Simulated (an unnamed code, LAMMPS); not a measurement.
# Glassy 50SiO2-43CaO-7P2O5 (mol %) (85 atoms) in motion, part 3 of 3

Wanted: a short trajectory of glassy 50SiO2-43CaO-7P2O5 (mol %) (85 atoms) with its pair distributions.

unnamed code; Kohn-Sham DFT, LDA, PAW (set soft_2), plane waves.

The cell: 15 Si, 13 Ca, 4 P and 53 O. The quench rate of 30 K/ps far exceeds what a furnace or splat quench reaches. The starting topology of bonds comes from the classical model. Sampling is at Γ alone, for a cell whose shortest periodic width is 11 Å.

So far, density (g/cm³): step 4 (local order late in the run) 2.74.

## Step 5: Single point at the last frame (continued)

Electrostatic potential energy in the ac plane at fractional y = 0.259, with atoms of Si and Ca and O within 0.2 Å of it. With pseudopotentials it is smooth inside the atoms' cores, unlike the true potential.

Ten even steps from '_' (-41 eV) to '@' (11 eV), each cell a mean:
```
::____::**%%@@@@@@@@@@**::..==%%@@@@@@@@@@@@%%##==--**%%%%##
**++++**%%@@@@@@@@@@@@%%%%##%%@@@@@@@@@@@@%%##****##%%@@@@%%
%%%%%%%%@@@@@@@@@@@@@@@@@@@@@@@@@@@@@@@@%%##==::--**%%@@@@@@
@@@@@@@@@@@@@@@@@@@@@@@@@@@@@@@@@@@@@@@@%%**--..::**%%@@@@@@
@@@@@@@@@@@@@@@@@@@@@@@@@@@@@@%%%%%%@@@@%%##**++**##%%%%@@@@
@@@@@@@@@@@@@@@@@@%%##%%@@@@%%######%%@@@@%%%%%%%%@@%%%%@@@@
@@@@@@@@@@%%%%%%%%--..::**%%%%**++**%%%%@@@@@@@@@@@@@@@@@@@@
@@@@@@@@##**----==..__..++@@%%##**##%%%%@@@@@@@@@@@@@@@@@@@@
@@@@@@%%**--____..====++%%@@%%%%%%%%%%@@@@@@@@@@@@@@@@@@@@@@
@@@@@@@@##==____::##%%@@@@@@@@@@@@@@@@@@@@@@@@@@@@@@@@@@@@@@
@@@@@@@@%%##**++**%%@@@@@@@@@@@@@@%%####%%@@@@@@@@@@@@@@@@@@
##@@@@@@@@%%**==++%%@@@@@@@@@@@@@@++..::**@@@@@@@@@@@@%%++==
--%%@@@@@@%%++::--##@@@@@@@@@@@@@@++..::**@@@@@@@@@@@@++____
==%%@@@@@@%%**====##%%@@@@@@@@@@@@%%####@@@@@@@@@@@@@@**::..
**##%%@@%%##--____--##%%@@@@@@@@@@@@@@@@@@@@@@@@@@@@@@%%**++
__==##%%%%**..______++%%@@@@@@@@@@@@@@@@@@@@@@@@@@@@@@##==..
__--##%%%%##==..__--##%%@@@@@@@@@@@@@@@@@@@@@@@@@@@@%%##--__
==**%%%%%%%%##****##%%@@@@@@@@@@@@@@@@%%++--**%%@@@@%%%%**==
%%%%@@@@@@@@@@@@@@@@@@@@@@@@@@@@@@@@@@**..__..**%%%%%%%%%%##
@@@@@@@@@@@@@@@@@@@@@@@@@@@@@@@@@@@@@@%%--..--**####%%%%@@@@
%%%%%%%%@@@@@@@@@@@@@@@@@@@@@@@@@@@@@@@@@@%%%%######%%%%@@@@
##****##%%@@@@@@@@@@@@@@@@@@@@@@@@@@@@@@@@@@@@%%####%%@@@@%%
==....--##%%@@@@@@@@@@%%++==**@@@@@@@@@@@@@@@@%%==--**%%%%##
..____..**%%@@@@@@@@@@++____::%%@@@@@@@@@@@@@@**..__--%%%%**
```
Columns run along a (10.5 Å; values clipped at the 3rd and 97th percentile), rows up along c (10.5 Å). Atoms in or near the plane, at fractional coordinates: Si at (0.26, 0.34), Ca at (0.06, 0.00), O at (0.43, 0.00), O at (0.96, 0.46), O at (0.70, 0.21), O at (0.35, 0.69).

Valence density in the ac plane at fractional y = 0.259, with atoms of Si and Ca and O within 0.2 Å of it. It is the smooth field of the valence electrons, not physical close to the nuclei.

Values in e/Å³, 13 rows by 16 columns, each cell a mean:
```
1.9 2.4 0.4 0.2 0.2 0.3 1.9 2.4 0.3 0.0 0.0 0.1 0.6 1.5 0.5 0.2
0.1 0.1 0.1 0.2 0.1 0.1 0.1 0.1 0.0 0.0 0.2 0.5 0.5 0.3 0.2 0.1
0.1 0.0 0.0 0.1 0.1 0.2 0.2 0.1 0.1 0.1 0.2 0.7 0.6 0.4 0.7 0.4
0.1 0.1 0.3 0.3 0.9 4.1 2.1 0.3 0.6 0.4 0.1 0.1 0.1 0.2 0.5 0.3
0.1 0.4 1.2 0.8 1.1 3.1 1.5 0.2 0.3 0.2 0.1 0.0 0.0 0.0 0.1 0.1
0.2 0.2 0.5 0.7 0.7 0.3 0.1 0.0 0.1 0.6 0.7 0.2 0.0 0.0 0.1 0.3
1.3 0.1 0.2 1.6 2.2 0.3 0.0 0.0 0.3 2.3 2.8 0.4 0.0 0.1 1.1 4.2
1.1 0.1 0.2 0.8 1.1 0.3 0.1 0.0 0.1 0.5 0.6 0.1 0.0 0.1 0.8 2.9
0.3 0.3 0.4 0.3 0.2 0.3 0.1 0.0 0.0 0.1 0.1 0.1 0.1 0.1 0.2 0.4
0.4 0.5 0.7 0.4 0.4 0.4 0.1 0.0 0.0 0.1 1.1 3.0 0.8 0.2 0.4 0.7
0.2 0.1 0.2 0.1 0.1 0.1 0.0 0.0 0.0 0.1 1.5 4.3 1.3 0.3 0.3 0.4
0.3 0.3 0.1 0.0 0.0 0.1 0.2 0.2 0.1 0.0 0.1 0.3 0.4 0.5 0.2 0.1
3.2 3.9 0.6 0.1 0.1 0.3 2.9 3.7 0.4 0.0 0.0 0.1 1.1 3.8 1.1 0.4
```
Columns run along a (10.5 Å), rows up along c (10.5 Å). Atoms in or near the plane, at fractional coordinates: Si at (0.26, 0.34), Ca at (0.06, 0.00), O at (0.43, 0.00), O at (0.96, 0.46), O at (0.70, 0.21), O at (0.35, 0.69).

Mean Löwdin charges: Ca +1.74, O -0.89, P +2.10, Si +1.64 e (they miss 1.6 % of the electrons, so they add up to more than the cell's charge).

A closer look about Si14, which bears the longest force: 13 atoms, nearest first, numbered in the order of the input, with positions taken from that point.

```csv
atom,x,y,z,distance (Å),bonds,Löwdin charge (e),Fx,Fy,Fz (eV/Å)
Si14,0.00,0.00,0.00,0.00,4,1.71,2.57,0.19,4.71
O82,0.79,0.07,-1.34,1.56,2,-0.75,0.04,-0.47,-1.50
O61,-1.55,0.33,0.15,1.59,2,-0.77,0.45,-0.99,-2.13
O36,0.26,-1.46,0.75,1.66,2,-0.77,-0.60,0.09,-0.69
O42,0.79,1.09,1.05,1.70,2,-0.79,-0.08,-1.41,-1.08
Si10,0.70,-1.14,-2.48,2.82,4,1.67,-1.39,0.31,-0.42
Si13,-2.51,1.14,1.06,2.95,4,1.67,-0.06,3.20,0.14
Si6,-0.36,-2.63,1.69,3.15,4,1.72,2.33,-0.73,-2.91
Si9,1.91,1.10,2.26,3.16,4,1.60,0.87,-0.26,-3.70
O83,-0.85,-1.46,-2.80,3.27,3,-1.01,1.15,1.20,0.11
O79,-1.59,2.47,1.59,3.34,3,-0.80,-0.05,-2.93,-0.27
O58,1.46,-2.42,-1.92,3.42,2,-0.78,0.85,-1.78,0.08
O75,2.47,-0.45,2.51,3.55,2,-0.75,0.52,-1.09,0.04
```

The column of bonds counts only the pairs O-Si within 2.12 Å, O-Ca within 2.98 Å, O-P within 2.02 Å; other neighbours, such as metal atoms beside each other in a compound, aren't counted, and periodic images can show an atom twice.

## Step 6: What came out

* mean temperature, second half: 608.9 K
* temperature swing, second half: 47.61 K
* free energy per atom: -760.1271 eV/atom
* pressure: -1.595 GPa
* r.m.s. force component: 1.23 eV/Å
* gap (highest filled to lowest empty level): 3.518 eV
* wall time of the 2 DFT runs: 50 min

What this shows: Over the second half of 237 fs the temperature averages 609 K, falling from about 650 to 563 K (means over the first and last quarter of that half). The run spans 0.24 ps, too short for its means to be equilibrium values. 43 % of the oxygens bridge two formers (Si and P) and 57 % are non-bridging. Between filled and empty levels lie 3.52 eV (at Γ alone); a local or semilocal functional tends to put such gaps too low. In a disordered cell it changes from sample to sample, and tail or defect levels can set it.

What to keep in mind: The pressure of -1.6 GPa is that of one thermal frame at a volume set beforehand, without the kinetic term.

Measured cost of this study's runs, whether or not they are used above (Ca13Si15P4O53, 85 atoms), on shared hosts:

| program | run | level | k-mesh | cutoff | hardware | wall time |
| --- | --- | --- | --- | --- | --- | --- |
| unnamed code | dynamics of 237 steps | LDA | 1×1×1 | 420 eV | 4 threads of Arm Neoverse N1 | 50 min |
| unnamed code | SCF and DOS | LDA | 1×1×1 | 420 eV | 4 threads of Arm Neoverse N1 | 34 s |

[Logs are printed without paths, hosts, clocks, repeated set-up lines and the standing remarks that a program may print on its own settings, such as how far it seeks lower states.]

[Hosts, paths, dates, database ids (printed as entryN), source tags and the programs' standing remarks are cut or masked in the printed files.]
